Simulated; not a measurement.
# Is LiMo2 in the C11b ordering a stable metal?, part 2 of 3

Question: is the lattice of LiMo2 in the C11b ordering stable, and if so, what are its coupling constant and resistivity?

DFT PBE, scalar-relativistic, plane waves, PAW.

So far. Step 2 (Rough relaxation): The largest force is now 0.0021 eV/Å and the largest stress component 0.073 GPa. Step 3 (Relaxing cell and atoms): The largest force is now 8.1e-5 eV/Å and the largest stress component 9.5e-4 GPa. The relaxed cell has a = 3.302, c = 8.042 Å (conventional setting).

The structure was built from a prototype and need not be the compound's stable phase.

### Step 4. Tight relaxation

No force is left; the cell is relaxed once more with another smearing and tight thresholds.

The input, input.yaml:

```yaml
crystal:
  lattice:
    - [3.3024817526, 0.0, 0.0]
    - [0.0, 3.3024817526, 0.0]
    - [1.6512408763, 1.6512408763, 4.0207838725]
  atoms:
    - { symbol: Li, position: [0.0, 0.0, 0.0] }
    - { symbol: Mo, position: [0.6694922952, 0.6694922952, 0.6610154096] }
    - { symbol: Mo, position: [0.3305077048, 0.3305077048, 0.3389845904] }
kpoints:
  mp_grid: { grid: [10, 10, 10] }
hamiltonian:
  xc: pbe
scf:
  occupations: { method: methfessel_paxton, width: 0.2 }
output:
  forces: true
  stress: true
  eigenvalues: true
relax:
  adjacent_minimum: "off"
  f_tol: 0.001
  max_steps: 60
  cell: { stress_tol: 0.01 }
```

Started as:

```console
$ dft run input.yaml --threads 4 --pin off --max-ram 8192MiB --backend cpu --events-out ev --progress --plain --runs-dir out
```

Numbers of over 12 decimals in the logs are rounded to 6 here.

The log of the run:

```text
[the first part of the log is left out]
  E_vxc        = -470.548089  (∫ρ·V_xc dr)
  E_paw        = -6424.274594  (= ΣΔE_a)
  E_vpaw       = -301.457542  (= ΣTr[D̂ρ^β])
  E_aug_tail   = 0.000145  (compensation charges beyond the density's cutoff)
  E_ewald      = -3064.565021
  E_smearing   = -0.013723  (= −TS)
  E_closure    = 0.000000  (closes the sum)
  Σ components = -10115.428058   (vs F -10115.428058, Δ=0.00e0)
--- Forces (eV/Å), atoms counted from 1 ---
  atom   1  Li     0.00000000     0.00000000     0.00000000
[...]
-0.000000      -0.003024       0.000000
        0.000000       0.000000      -0.009488
  P = ⅓ Tr σ = -0.0052 GPa (-0.052 kbar)
--- Band table (eV; the first three rows and the last of 102) ---
[...]
--- Relaxed structure (3 steps of the walk, 3 accepted, 1 SCFs on fresh bases) ---
[...]
cell:  # Å, volume = 43.8432 Å³
    - [3.301775, 0, 0]
    - [0, 3.301775, 0]
    - [1.650888, 1.650888, 4.021679]
  atoms:
    - { symbol: Li, position: [0, 0, 0] }
    - { symbol: Mo, position: [0.669411, 0.669411, 0.661177] }
    - { symbol: Mo, position: [0.330589, 0.330589, 0.338823] }
```

The job ended after 4.4 s (4 threads of Arm Neoverse V2, shared host; peak memory 0.4 GiB; 16 s of CPU time).

Little changed from the start: no atom moved by 0.005 Å and no cell edge by 0.1 %.

Numbers from this step:

```
pressure        : -0.005178 GPa
volume per atom : 14.61 Å³
```

The largest force is now 1.8e-5 eV/Å and the largest stress component 0.0095 GPa, small enough for phonons.

### Step 5. Lattice stability: q 2×2×2, k 6×6×6

Couplings are defined for a stable lattice alone, so phonons come first.

The input, input.yaml:

```yaml
crystal:
  lattice:
    - [3.3017754619, 0.0, 0.0]
    - [0.0, 3.3017754619, 0.0]
    - [1.650887731, 1.650887731, 4.0216794428]
  atoms:
    - { symbol: Li, position: [0.0, 0.0, 0.0] }
    - { symbol: Mo, position: [0.6694114692, 0.6694114692, 0.6611770617] }
    - { symbol: Mo, position: [0.3305885308, 0.3305885308, 0.3388229383] }
kpoints:
  mp_grid: { grid: [6, 6, 6] }
hamiltonian:
  xc: pbe
scf:
  occupations: { method: methfessel_paxton, width: 0.2 }
output:
  eigenvalues: true
phonons:
  method: dfpt
  qmesh: [2, 2, 2]
  temperatures: { t_max: 1000, t_step: 50 }
  qpath:
    path:
      - [[0.0, 0.0, 0.0], [0.5, 0.5, 0.5], [0.5, 0.5, 0.75], [0.5, 0.0, 0.5], [0.0, 0.0, 0.0], [0.0, 0.0, 0.5], [0.41574607, 0.0, 0.70787303]]
      - [[0.58425393, 0.0, 0.29212697], [0.0, 0.0, 0.0]]
      - [[0.5, 0.5, 0.5], [0.58425393, 0.41574607, 0.5]]
      - [[0.41574607, 0.41574607, 0.91574607], [0.0, 0.0, 0.5]]
    npoints: 10
```

The log of the run:

```text
[...]
Crystal: 3 atoms, lattice volume = 43.843 Å³
Basis set: ecut = 420 eV, 849 PW (Γ), exchange–correlation on 64×64×64 points (8 copies of the dense FFT grid, shifted against one another)
Bands: 20, of which v1, the nominal top of the filled ones, is band 16 counted from 1 (15 counted from 0)
Symmetry: 16 space group operations
k-points: 30 of 216
[...]
SCF iter   1: F=—  HF=-10115.430624 eV  |F-HF|=—  |Δ(HF+E_count)|=         —  Δρ=5.99e-3  dr2=2.36e-2  ethr=1.77e-3  ⟨swp⟩=5.1  Hψ=2550  notcnv=0
[...]
SCF iter   9: F=-10115.424736 eV  HF=-10115.424736 eV  |F-HF|=0.00e0  |Δ(HF+E_count)|=  7.28e-12  S|Δr|=    0.00e0  Δρ=4.33e-8  dr2=6.34e-13  ethr=1.00e-12  ⟨swp⟩=5.1  Hψ=2325  notcnv=0
SCF 1 converged in 9 iterations: F = -10115.424736 eV  dr2 = 6.34e-13
[...]
phonons: the bands overlap, so this run is a metal and interpolates without the dipole-dipole term. If the crystal is really an insulator or semiconductor, its LO-TO splitting is missing
NSCF: frozen V_eff on 30 k-points
[...]
DFPT response loops at q = (0, 0, 0) (fractional): preconditioner auto → Kerker (q_TF=auto, 2.575 Å⁻¹) (partly filled bands, converged f_vac=0.000); β = 1.00, the filter's whole step (`scf.mixing.beta` (0.50) is not read by the response loops under this deck's `scf.mixing.preconditioner`; to damp them name `kerker` or `kerker_dos`, under which they read `scf.mixing.beta`, and type it under 1.00, their step now; both keys bind the ground state too); Broyden in place of MSR1
[...]
SCF converged after 9 iterations
Stability not checked: this state was not tested for a lower state beside it, because cold or Methfessel-Paxton smearing, or corrected tetrahedra, fill the levels in a way that the test cannot read (fill_not_monotonic; see scf.lower_state_search)
Free energy (F): -10115.424736 eV
[...]
Internal energy: -10115.420808 eV  (E = F + TS)
E sigma→0 (E₀):  -10115.423754 eV
Entropy (-TS):   -0.003928 eV (-1.309 meV/atom)
Fermi energy:    15.359867 eV
[...]
--- Band table (eV; the first three rows and the last of 30) ---
  k-point 0: bands = [... 12 lower, 14.4311, 14.5469, 15.2607, 15.2607, 15.6044, 15.7833, 15.7833, 18.8680]
  k-point 1: bands = [... 12 lower, 14.4750, 14.5176, 14.9337, 14.9337, 15.8659, 16.2899, 16.2899, 18.7733]
  k-point 2: bands = [... 12 lower, 14.0858, 14.5678, 14.6143, 14.6143, 16.3804, 17.0870, 17.0870, 18.5811]
  k-point 29: bands = [... 12 lower, 12.9125, 14.3998, 15.0862, 15.3543, 17.5785, 17.7527, 17.8062, 18.0419]
--- Phonons (Γ-DFPT): 4 representative perturbations + reference (Σ response iterations 12) ---
  ASR residual: 1.174e-5 → 0.000e0 eV/Å²; symmetrization residual: 1.373e-6 eV/Å²
  ASR residual per site (eV/Å²): 1.12e-5 1.17e-5 1.17e-5
  Γ frequencies (cm⁻¹): 0.00 0.00 0.00 220.97 222.52 222.52 449.58 449.58 509.66
--- Phonons (arbitrary-q DFPT): 4 irreducible q on the 2×2×2 mesh ---
  q = [0.0000, 0.0000, 0.0000] (star 1, of the zone-centre solve; hermiticity 2.69e-7, symmetrization 7.77e-11): -0.00 0.00 0.00 220.97 222.52 222.52 449.58 449.58 509.66
  q = [0.0000, 0.0000, -0.5000] (star 1, 4 solved perturbations in 152 linear systems a pass and spin channel, the states on 46 of 216 k-point pairs; hermiticity 5.40e-5, symmetrization 4.76e-5): 77.02 77.02 109.12 109.12 162.51 234.15 445.65 445.65 510.18
  q = [0.0000, -0.5000, 0.0000] (star 4, 6 solved perturbations on 68 of 216 k-point pairs; hermiticity 2.39e-5, symmetrization 5.55e-6): -79.43 116.03 153.69 155.42 178.17 186.19 439.34 444.21 513.21
[...]
sum rule: each row above includes the acoustic sum rule's correction from the zone centre's row sums; it moved no ω² by more than (0.66 cm⁻¹)²
  mesh force constants: q→R imaginary residual 1.93e-17; ASR residual 1.174e-5 → 0.000e0 eV/Å²; symmetrization residual 1.243e-14 eV/Å²
  interpolated dispersion: 94 rows × 9 modes
  density of states and harmonic sums: on the 20×20×16 q-mesh, interpolated from the force constants of a 2×2×2 supercell (no non-analytic term)
  largest difference from the sums on the solved wave vectors: F 1.18e-1 eV, S 1.65e-4 and C_V 4.74e-5 eV/K
  zero-point energy: 0.138502 eV/cell   skipped modes (ω ≤ 0): 457, of them read as no rigid motion or as one in doubt: 454 (3.306e-1 modes/cell left out, lowest -80.82 cm⁻¹)   left out of the sums: 3.68e-2 of the cell's modes: C_V's classical limit lies that fraction below 3 k_B per atom; for a crystal, a wire or a layer, F and S can be off by more, and a phonons.interpolated_qmesh denser along its periods is the remedy for the sampling
```

Elapsed: 22 s, on 4 threads; peak memory 0.51 GiB.

The column dr2 measures how far the density is from self-consistency, as an energy; F and HF (Harris–Foulkes) agree once it is small.

This step gave:

```
share of imaginary modes in the plain interpolation between solved wavevectors : 0.0362
highest frequency, solved or plainly interpolated                              : 513.5 cm⁻¹
```

Solved on the 2×2×2 mesh alone; all other wavevectors are interpolated. The phonon branches at the labelled points (cm⁻¹):

| point | branch 1 | branch 2 | branch 3 | branch 4 | branch 5 | branch 6 | branch 7 | branch 8 | branch 9 |
| --- | --- | --- | --- | --- | --- | --- | --- | --- | --- |
| Γ | 0 | 0 | 0 | 221 | 222 | 222 | 450 | 450 | 510 |
| halfway | 22 | 80 | 153 | 170 | 175 | 226 | 440 | 450 | 512 |
| X | 96 | 115 | 149 | 163 | 188 | 224 | 444 | 450 | 511 |
| halfway | 98 | 111 | 150 | 174 | 187 | 216 | 445 | 449 | 512 |
| P | 104 | 104 | 150 | 187 | 196 | 196 | 447 | 447 | 512 |
| halfway | 66 | 120 | 144 | 162 | 188 | 193 | 443 | 446 | 512 |
| N | -79 | 116 | 154 | 155 | 178 | 186 | 439 | 444 | 513 |
| halfway | -69 | 93 | 124 | 181 | 199 | 207 | 444 | 447 | 512 |
| Γ | 0 | 0 | 0 | 221 | 222 | 222 | 450 | 450 | 510 |
| halfway | 33 | 33 | 107 | 180 | 180 | 231 | 448 | 448 | 510 |
| M | 77 | 77 | 109 | 109 | 162 | 234 | 446 | 446 | 510 |
| halfway | 102 | 110 | 122 | 128 | 146 | 202 | 444 | 444 | 511 |
| S | 97 | 110 | 145 | 148 | 162 | 163 | 440 | 444 | 513 |
| jump to S0 | 97 | 110 | 145 | 148 | 162 | 163 | 440 | 444 | 513 |
| halfway | -66 | 103 | 125 | 167 | 202 | 209 | 443 | 447 | 512 |
| Γ | 0 | 0 | 0 | 221 | 222 | 222 | 450 | 450 | 510 |
| jump to X | 96 | 115 | 149 | 163 | 188 | 224 | 444 | 450 | 511 |
| halfway | 100 | 115 | 149 | 162 | 185 | 222 | 444 | 449 | 512 |
| R | 109 | 114 | 147 | 160 | 178 | 216 | 445 | 448 | 512 |
| jump to G | 109 | 114 | 147 | 160 | 178 | 216 | 445 | 448 | 512 |
| halfway | 99 | 132 | 133 | 144 | 145 | 182 | 441 | 447 | 512 |
| M | 77 | 77 | 109 | 109 | 162 | 234 | 446 | 446 | 510 |

The phonon branches as a text plot (rows in cm⁻¹; labels by their first letter):

```
    501 |********************************************************
    476 |
    452 |********************************************************
    427 |
    402 |
    377 |
    353 |
    328 |
    303 |
    278 |
    253 |
    229 |***********              **********        *****      **
    204 | **        *****     *****  *      *    *****   **  **
    179 |   *********************     *      *  ** *   *** **
    154 |    *******************       ************    **********
    130 |   *   **       **  ****      **   *** ****     *******
    105 |  *   **********  **  **     *  ********  *   **********
     80 | * ****        *        *       ***        *         ***
     55 |  *                     **  *  *           **
     31 |**  *           *        * ****        *     *
      6 |                          **
    -19 |*                                            *
    -44 | ***             *      **              *  **
    -68 |                  ******                 **
         Γ        X  P      N      Γ     M    S|S     ΓR|G      M
```

Lowest modes at the softest wavevector of the mesh. Modes at q = (0.500, 0.000, 0.000), with each element's share of the kinetic energy (negative means imaginary):

| mode | frequency (cm⁻¹) | Li % | Mo % |
| --- | --- | --- | --- |
| 1 | -79.4 | 3 | 97 |
| 2 | 116.0 | 0 | 100 |
| 3 | 153.7 | 0 | 100 |
| 4 | 155.4 | 0 | 100 |
| 5 | 178.2 | 2 | 98 |
| 6 | 186.2 | 0 | 100 |

Displacements in mode 1 (-79.4 cm⁻¹), the largest set to 1, in the home cell:
```
Li1  0.70  0.00  0.76
Mo2 -0.33  0.00 -1.00
Mo3  0.33  0.00  1.00
```

Displacements in mode 4 (155.4 cm⁻¹), the largest set to 1, in the home cell:
```
Li1  0.00  0.04  0.00
Mo2  0.00 -1.00  0.00
Mo3  0.00  1.00  0.00
```

Among the solved wavevectors the lowest mode, translations apart, is -79.4 cm⁻¹, imaginary.

### Step 6. Phonons: q 2×2×2, k 8×8×8

An imaginary mode on so few k-points may come from the sampling, so the phonons are repeated with another k mesh.

input.yaml: that of step 5 with these lines changed.

```diff
@@ -10,3 +10,3 @@
 kpoints:
-  mp_grid: { grid: [6, 6, 6] }
+  mp_grid: { grid: [8, 8, 8] }
 hamiltonian:
```

The mesh is denser.

The log of the run:

```text
[...]
Crystal: 3 atoms, lattice volume = 43.843 Å³
Basis set: ecut = 420 eV, 849 PW (Γ), exchange–correlation on 64×64×64 points (8 copies of the dense FFT grid, shifted against one another)
Bands: 20, of which v1, the nominal top of the filled ones, is band 16 counted from 1 (15 counted from 0)
Symmetry: 16 space group operations
k-points: 59 of 512
[...]
SCF iter   1: F=—  HF=-10115.444374 eV  |F-HF|=—  |Δ(HF+E_count)|=         —  Δρ=5.87e-3  dr2=2.16e-2  ethr=1.77e-3  ⟨swp⟩=5.0  Hψ=4996  notcnv=0
[...]
SCF iter   9: F=-10115.439528 eV  HF=-10115.439528 eV  |F-HF|=1.82e-12  |Δ(HF+E_count)|=  3.64e-12  S|Δr|=    0.00e0  Δρ=4.86e-8  dr2=7.97e-13  ethr=1.00e-12  ⟨swp⟩=5.0  Hψ=4556  notcnv=0
SCF 1 converged in 9 iterations: F = -10115.439528 eV  dr2 = 7.97e-13
[...]
SCF converged after 9 iterations
[...]
Free energy (F): -10115.439528 eV
[...]
Internal energy: -10115.431914 eV  (E = F + TS)
E sigma→0 (E₀):  -10115.437625 eV
Entropy (-TS):   -0.007614 eV (-2.538 meV/atom)
Fermi energy:    15.349631 eV
Step filling:    the computed levels leave a gap of 0.0150 eV = 0.1 smearing widths at the electron count; against every level under it full and every level over it empty, smearing changes F+E_penalty+E_count by -3.366 meV and its σ→0 estimate by -1.463 meV
[...]
--- Band table (eV; the first three rows and the last of 59) ---
  k-point 0: bands = [... 12 lower, 14.4295, 14.5283, 15.2499, 15.2499, 15.6038, 15.7691, 15.7691, 18.8662]
  k-point 1: bands = [... 12 lower, 14.4550, 14.5264, 15.0227, 15.0227, 15.7575, 16.0978, 16.0978, 18.8108]
  k-point 2: bands = [... 12 lower, 14.3572, 14.5189, 14.7390, 14.7390, 16.1226, 16.6727, 16.6727, 18.6758]
  k-point 58: bands = [... 12 lower, 12.9012, 14.6721, 14.6721, 15.3666, 17.5756, 17.7497, 17.8013, 18.9396]
[...]
ASR residual: 1.348e-5 → 0.000e0 eV/Å²; symmetrization residual: 1.294e-6 eV/Å²
  ASR residual per site (eV/Å²): 6.61e-6 1.35e-5 1.35e-5
  Γ frequencies (cm⁻¹): 0.00 0.00 0.00 227.25 227.25 229.84 451.48 451.48 511.58
--- Phonons (arbitrary-q DFPT): 4 irreducible q on the 2×2×2 mesh ---
[...]
interpolated dispersion: 94 rows × 9 modes
[...]
```

The job ended after 42 s (4 threads; peak memory 0.66 GiB).

Numbers from this step:

```
share of imaginary modes in the plain interpolation between solved wavevectors : 0.0189
highest frequency, solved or plainly interpolated                              : 516.6 cm⁻¹
```

Solved on the 2×2×2 mesh alone; all other wavevectors are interpolated. The phonon branches at the labelled points (cm⁻¹):

| point | branch 1 | branch 2 | branch 3 | branch 4 | branch 5 | branch 6 | branch 7 | branch 8 | branch 9 |
| --- | --- | --- | --- | --- | --- | --- | --- | --- | --- |
| Γ | 0 | 0 | 0 | 227 | 227 | 230 | 452 | 452 | 512 |
| halfway | 46 | 88 | 156 | 178 | 183 | 230 | 442 | 453 | 514 |
| X | 102 | 107 | 146 | 161 | 192 | 224 | 443 | 451 | 514 |
| halfway | 101 | 103 | 150 | 174 | 188 | 217 | 445 | 450 | 514 |
| P | 100 | 100 | 155 | 184 | 197 | 197 | 447 | 447 | 514 |
| halfway | 86 | 123 | 146 | 168 | 193 | 197 | 445 | 448 | 515 |
| N | -22 | 127 | 156 | 171 | 188 | 191 | 443 | 448 | 516 |
| halfway | -50 | 97 | 127 | 192 | 207 | 213 | 447 | 450 | 514 |
| Γ | 0 | 0 | 0 | 227 | 227 | 230 | 452 | 452 | 512 |
| halfway | 26 | 26 | 109 | 192 | 192 | 237 | 450 | 450 | 513 |
| M | 80 | 80 | 131 | 131 | 164 | 238 | 447 | 447 | 514 |
| halfway | 107 | 113 | 133 | 146 | 159 | 208 | 446 | 447 | 515 |
| S | 116 | 128 | 156 | 158 | 166 | 174 | 444 | 447 | 516 |
| jump to S0 | 116 | 128 | 156 | 158 | 166 | 174 | 444 | 447 | 516 |
| halfway | -43 | 110 | 131 | 181 | 209 | 214 | 446 | 450 | 514 |
| Γ | 0 | 0 | 0 | 227 | 227 | 230 | 452 | 452 | 512 |
| jump to X | 102 | 107 | 146 | 161 | 192 | 224 | 443 | 451 | 514 |
| halfway | 106 | 107 | 146 | 161 | 189 | 222 | 444 | 451 | 515 |
| R | 108 | 116 | 147 | 160 | 183 | 217 | 444 | 450 | 515 |
| jump to G | 108 | 116 | 147 | 160 | 183 | 217 | 444 | 450 | 515 |
| halfway | 101 | 140 | 148 | 150 | 159 | 189 | 444 | 448 | 516 |
| M | 80 | 80 | 131 | 131 | 164 | 238 | 447 | 447 | 514 |

The phonon branches as a text plot (rows in cm⁻¹; labels by their first letter):

```
    505 |********************************************************
    481 |
    457 |********************************************************
    434 |   *********    ******              ******    *** ****
    410 |
    386 |
    363 |
    339 |
    315 |
    292 |
    268 |
    244 |                            ******                     *
    221 |************           ******     *       ******     **
    197 |  **   *****************     *     *   ****   ****  *
    173 |    ****  *************       * *   *******     ****   *
    150 |   **** ***************        * *********    *********
    126 |       *       ******* *      * ******** **     *   * **
    102 |  *  ***********      **     *    **      *   *********
     79 | * ***          *       *   *   **     *   *          **
     55 | ** *            *      **     *            *
     31 |*                        * * **         *    *
      7 |                          ***
    -16 |*  *              **     *                  **
    -40 | **                 *****                ***
         Γ        X  P      N      Γ     M    S|S     ΓR|G      M
```

Lowest modes at the softest wavevector of the mesh. Modes at q = (0.000, 0.500, 0.000), with each element's share of the kinetic energy (negative means imaginary):

| mode | frequency (cm⁻¹) | Li % | Mo % |
| --- | --- | --- | --- |
| 1 | -21.7 | 4 | 96 |
| 2 | 126.8 | 0 | 100 |
| 3 | 156.1 | 0 | 100 |
| 4 | 171.2 | 0 | 100 |
| 5 | 187.8 | 2 | 98 |
| 6 | 190.7 | 0 | 100 |

Displacements in mode 1 (-21.7 cm⁻¹), the largest set to 1, in the home cell:
```
Li1  0.00  0.77  0.76
Mo2  0.00 -0.31 -1.00
Mo3  0.00  0.31  1.00
```

Displacements in mode 2 (126.8 cm⁻¹), the largest set to 1, in the home cell:
```
Li1  0.00  0.00  0.00
Mo2  0.00 -0.61 -1.00
Mo3  0.00 -0.61 -1.00
```

The modes has structure finer than the step of the table below, so its rows give means over 25 cm⁻¹, whole bins alone (the curve runs from -61.5 to 542 cm⁻¹). Peaks (cm⁻¹: height): Li 447.2: 0.148, 515.5: 0.0881; Mo 101.7: 0.0312, 151.1: 0.0523, 177.7: 0.0588.

Phonopy on the run's constants, 19x19x15 mesh, Gaussian sigma 4.3 cm⁻¹. The modes by wavenumber; means over each step; values in 1/cm⁻¹/cell:

| wavenumber (cm⁻¹) | Li | Mo |
| --- | --- | --- |
| -25 | 1.2e-4 | 0.00388 |
| 0 | 3.8e-5 | 0.00115 |
| 25 | 1.1e-4 | 0.00357 |
| 50 | 2.2e-4 | 0.00732 |
| 75 | 3.3e-4 | 0.0126 |
| 100 | 6.4e-4 | 0.0259 |
| 125 | 4.1e-4 | 0.0282 |
| 150 | 4.6e-4 | 0.0453 |
| 175 | 6.0e-4 | 0.0522 |
| 200 | 4.0e-4 | 0.0369 |
| 225 | 8.4e-5 | 0.0169 |
| 250 | 1.8e-7 | 3.4e-4 |
| 275 | 0 | 0 |
| 300 | 0 | 0 |
| 325 | 0 | 0 |
| 350 | 0 | 0 |
| 375 | 0 | 0 |
| 400 | 0 | 0 |
| 425 | 0.00366 | 1.2e-4 |
| 450 | 0.0736 | 0.00253 |
| 475 | 1.2e-4 | 4.3e-6 |
| 500 | 0.0120 | 2.6e-4 |
| 525 | 0.0272 | 5.8e-4 |

No LO-TO term; unit eigenvectors of the mass-weighted matrix. Modes at Γ, with each element's share of the kinetic energy:

| mode | frequency (cm⁻¹) | symmetry | Li % | Mo % |
| --- | --- | --- | --- | --- |
| 1 | 0.0 | unnamed | 3 | 97 |
| 2 | 0.0 | unnamed | 3 | 97 |
| 3 | 0.0 | unnamed | 3 | 97 |
| 4 | 227.3 | Eg | 0 | 100 |
| 5 | 227.3 | Eg | 0 | 100 |
| 6 | 229.8 | A1g | 0 | 100 |
| 7 | 451.5 | Eu | 97 | 3 |
| 8 | 451.5 | Eu | 97 | 3 |
| 9 | 511.6 | A2u | 97 | 3 |

Displacements in mode 5 (227.3 cm⁻¹), the largest set to 1:
```
Li1  0.00  0.00  0.00
Mo2 -1.00  0.74  0.00
Mo3  1.00 -0.74  0.00
```

Displacements in mode 9 (511.6 cm⁻¹), the largest set to 1:
```
Li1  0.00  0.00  1.00
Mo2  0.00  0.00 -0.04
Mo3  0.00  0.00 -0.04
```

Among the solved wavevectors the lowest mode, translations apart, is -21.7 cm⁻¹, imaginary.

[end of part 2 of 3]

[Logs are printed without paths, hosts, clocks, repeated set-up lines and the standing remarks that a program may print on its own settings, such as how far it seeks lower states.]

[Hosts, paths, dates, database ids (printed as entryN), source tags and the programs' standing remarks are cut or masked in the printed files.]
